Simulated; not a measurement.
# H on Al(111): change of the work function, part 2 of 2

Wanted: Δφ(θ) for H/Al(111), starting from the fcc site.

Plane-wave DFT, PBE, built-in PAW.

So far, work function, upper face (eV): step 2 (the clean slab) 4.02; step 3 (17 atoms, coverage 0.25 ML, cell 2x2) 3.94.

**4. Adsorbate added, k-mesh 12×12×1, coverage 1 ML (continued)**

The steps of the relaxation:

```csv
step,energy less that of the first step (eV),largest force component (eV/Å)
1,0.0000,1.2148
2,-0.2109,0.4950
3,-0.2495,0.1641
4,-0.2517,0.0468
5,-0.2533,0.0129
```

Forces are held to the 6 operations that the run works with; a distortion that breaks them can't arise in this run.

The atoms that moved most (Å):

```csv
atom,dx,dy,dz,length
H5,0.000,0.000,0.412,0.412
Al3,0.000,0.000,0.061,0.061
```

This step gave:

```yaml
energy_at_zero_smearing: -2164.7941 eV
work_function_upper_face: 3.873 eV
work_function_lower_face: 4.195 eV
dipole_along_the_normal: 0.01262 e·Å
step_between_the_vacuum_levels: -0.3216 eV
```

Running mean over 2.338 Å of the planar mean; the ramp of the sawtooth is left out. Electron's electrostatic potential energy less the Fermi level against z:

```csv
z (Å),electron's electrostatic potential energy less the Fermi level (eV)
3.0,4.20
3.5,4.19
4.0,4.19
4.5,4.19
5.0,4.19
5.5,4.17
6.0,4.09
6.5,3.85
7.0,3.05
7.5,1.11
8.0,-1.28
8.5,-3.41
9.0,-4.36
9.5,-4.52
10.0,-4.54
10.5,-4.56
11.0,-4.56
11.5,-4.55
12.0,-4.51
12.5,-4.50
13.0,-4.51
13.5,-4.56
14.0,-4.70
14.5,-4.89
15.0,-5.02
15.5,-5.17
16.0,-5.58
16.5,-4.82
17.0,-2.67
17.5,-0.205
18.0,2.00
18.5,3.37
19.0,3.75
19.5,3.84
20.0,3.86
20.5,3.87
21.0,3.87
21.5,3.87
22.0,3.87
22.5,3.87
```

The relaxation took 5 steps and lowered the energy by 0.25 eV; the largest force on the free atoms ends at 0.013 eV/Å.

The covered face has 3.87 eV, -0.15 eV against the clean one; the bare back face has moved by +0.18 eV, a measure of how thin the slab is.

**5. The covered slab, k-mesh 4×4×1, coverage 0.111 ML**

System of this step: Al36H (H/Al(111)). The cell holds 37 atoms: 36 Al and 1 H. Its edges and angles: a = 8.591 Å, b = 8.591 Å, c = 25.558 Å, α = 90.0°, β = 90.0°, γ = 60.0°. Vacuum lies along c.

input.yaml

```yaml
crystal:
  lattice:
    - [8.5913473915, 0.0, 0.0]
    - [4.2956736957, 7.4403250937, 0.0]
    - [0.0, 0.0, 25.557512226]
  atoms:
    - { symbol: Al, position: [0.0, 0.0, 0.3521469508] }
    - { symbol: Al, position: [0.1111111111, 0.1111111111, 0.4436374124] }
    - { symbol: Al, position: [0.2222222222, 0.2222222222, 0.5330706518] }
    - { symbol: Al, position: [0.0, 0.0, 0.6243765858] }
    - { symbol: Al, position: [0.0, 0.3333333333, 0.3521469508] }
    - { symbol: Al, position: [0.1111111111, 0.4444444444, 0.4436374124] }
    - { symbol: Al, position: [0.2222222222, 0.5555555556, 0.5330706518] }
    - { symbol: Al, position: [0.0, 0.3333333333, 0.6243765858] }
[... 25 atom lines left out ...]
    - { symbol: Al, position: [0.7777777778, 0.7777777778, 0.4436374124] }
    - { symbol: Al, position: [0.8888888889, 0.8888888889, 0.5330706518] }
    - { symbol: Al, position: [0.6666666667, 0.6666666667, 0.6243765858] }
    - { symbol: H, position: [0.1111111111, 0.1111111111, 0.6478530492] }
kpoints:
  mp_grid: { grid: [4, 4, 1] }
hamiltonian:
  xc: pbe
scf:
  occupations: { method: fermi_dirac, width: 0.1 }
  convergence: { dr2_threshold: 1.0e-08 }
efield:
  axis: 3
  dipole_correction: true
  ramp_position: 0.97
  ramp_width: 0.06
relax:
  f_tol: 0.02
  max_steps: 60
  constraints:
    - { sites: [0, 1, 4, 5, 8, 9, 12, 13, 16, 17, 20, 21, 24, 25, 28, 29, 32, 33] }
output:
  write_potential: true
  write_density: true
  volumetric_format: npy
```

Launch:

```
$ dft run input.yaml --threads 2 --pin off --max-ram 3072MiB --backend cpu --events-out ev --progress --plain --runs-dir out
```

Run time: 2.5 min. Hardware: 2 threads of Arm Neoverse V1, shared host; peak memory 1.9 GiB.

Relaxation path:

```csv
step,energy less that of the first step (eV),largest force component (eV/Å)
1,0.0000,0.9286
2,-0.1853,0.3812
3,-0.2126,0.1980
4,-0.2217,0.0366
5,-0.2221,0.0011
```

Forces are held to the 6 operations that the run works with; a distortion that breaks them can't arise in this run.

The atoms that moved most (Å):

```csv
atom,dx,dy,dz,length
H37,0.000,0.000,0.313,0.313
Al8,0.000,0.059,0.006,0.059
Al16,0.051,-0.030,0.006,0.059
Al4,-0.051,-0.030,0.006,0.059
Al11,0.000,0.013,0.028,0.031
Al3,-0.011,-0.006,0.028,0.031
Al27,0.011,-0.006,0.028,0.031
Al23,0.003,-0.002,-0.012,0.012
```

The relaxed structure:

```
Al H
1.0
     8.59135    0.00000    0.00000
     4.29567    7.44033    0.00000
     0.00000    0.00000   25.55751
Al H
36 1
Direct
  0.00000 0.00000 0.35215
  0.11111 0.11111 0.44364
  0.22137 0.22137 0.53418
  0.99603 0.99603 0.62462
  0.00000 0.33333 0.35215
  0.11111 0.44444 0.44364
  0.22170 0.55582 0.53335
  0.99603 0.34128 0.62462
  0.00000 0.66667 0.35215
  0.11111 0.77778 0.44364
  0.22137 0.89060 0.53418
  0.99930 0.66702 0.62473
  0.33333 0.00000 0.35215
  0.44444 0.11111 0.44364
  0.55582 0.22170 0.53335
  0.34128 0.99603 0.62462
  0.33333 0.33333 0.35215
  0.44444 0.44444 0.44364
  0.55582 0.55582 0.53335
  0.33312 0.33312 0.62423
  0.33333 0.66667 0.35215
  0.44444 0.77778 0.44364
  0.55597 0.88868 0.53261
  0.33312 0.66710 0.62423
  0.66667 0.00000 0.35215
  0.77778 0.11111 0.44364
  0.89060 0.22137 0.53418
  0.66702 0.99930 0.62473
  0.66667 0.33333 0.35215
  0.77778 0.44444 0.44364
  0.88868 0.55597 0.53261
  0.66710 0.33312 0.62423
  0.66667 0.66667 0.35215
  0.77778 0.77778 0.44364
  0.88868 0.88868 0.53261
  0.66702 0.66702 0.62473
  0.11111 0.11111 0.66010
```

The relaxation took 5 steps and lowered the energy by 0.22 eV; the largest force on the free atoms ends at 0.0011 eV/Å.

The covered face has 4.00 eV, -0.02 eV against the clean one; the bare back face has moved by +0.03 eV, a measure of how thin the slab is.

**6. Work function against coverage**

This step: plane-wave DFT, PBE, built-in PAW; work function against coverage.

The runs are now put side by side.

Numbers from this step:

- work function of the clean face: 4.021 eV
- largest change of the work function: -0.1474 eV

The work function of the covered face by coverage:

```csv
coverage (adsorbates/nm²),work function of the covered face (eV)
0.00,4.02
1.56,4.00
3.52,3.94
14.08,3.87
```

The dipole per adsorbate comes from the change of the cell's dipole. Coverage, by row:

```csv
coverage (1/nm²),coverage (ML),work function (eV),change (eV),"dipole per adsorbate, positive end outwards (debye)",mean height of the added atoms over the highest substrate atom (Å)
1.564,0.1111,3.997,-0.02308,0.091,0.904
3.52,0.25,3.943,-0.07715,0.089,0.9095
14.08,1,3.873,-0.1474,0.061,1.013
```

**7. Outcome**

```json
{"work function of the clean face": "4.02 eV", "work function at 0.11 ML": "4.00 eV", "work function at 0.25 ML": "3.94 eV", "work function at 1 ML": "3.87 eV", "dipole per adsorbate at 0.11 ML, positive end outwards": "0.09 D"}
```

**Reading.** H changes the work function of Al(111) by less than 0.15 eV at every coverage run, which is within the error of so thin a slab. The slab has 4 layers, at the tabulated experimental lattice constant, one starting site was run, and quantum-size effects of a slab this thin can reach one or two tenths of an eV.

[Logs are printed without paths, hosts, clocks, repeated set-up lines and the standing remarks that a program may print on its own settings, such as how far it seeks lower states.]

[Hosts, paths, dates, database ids (printed as entryN), source tags and the programs' standing remarks are cut or masked in the printed files.]

[Maps of the electrostatic potential energy from the program leave out the sawtooth potential of an applied field or a dipole correction, so their vacuum need not be flat; planar profiles and work functions include it.]
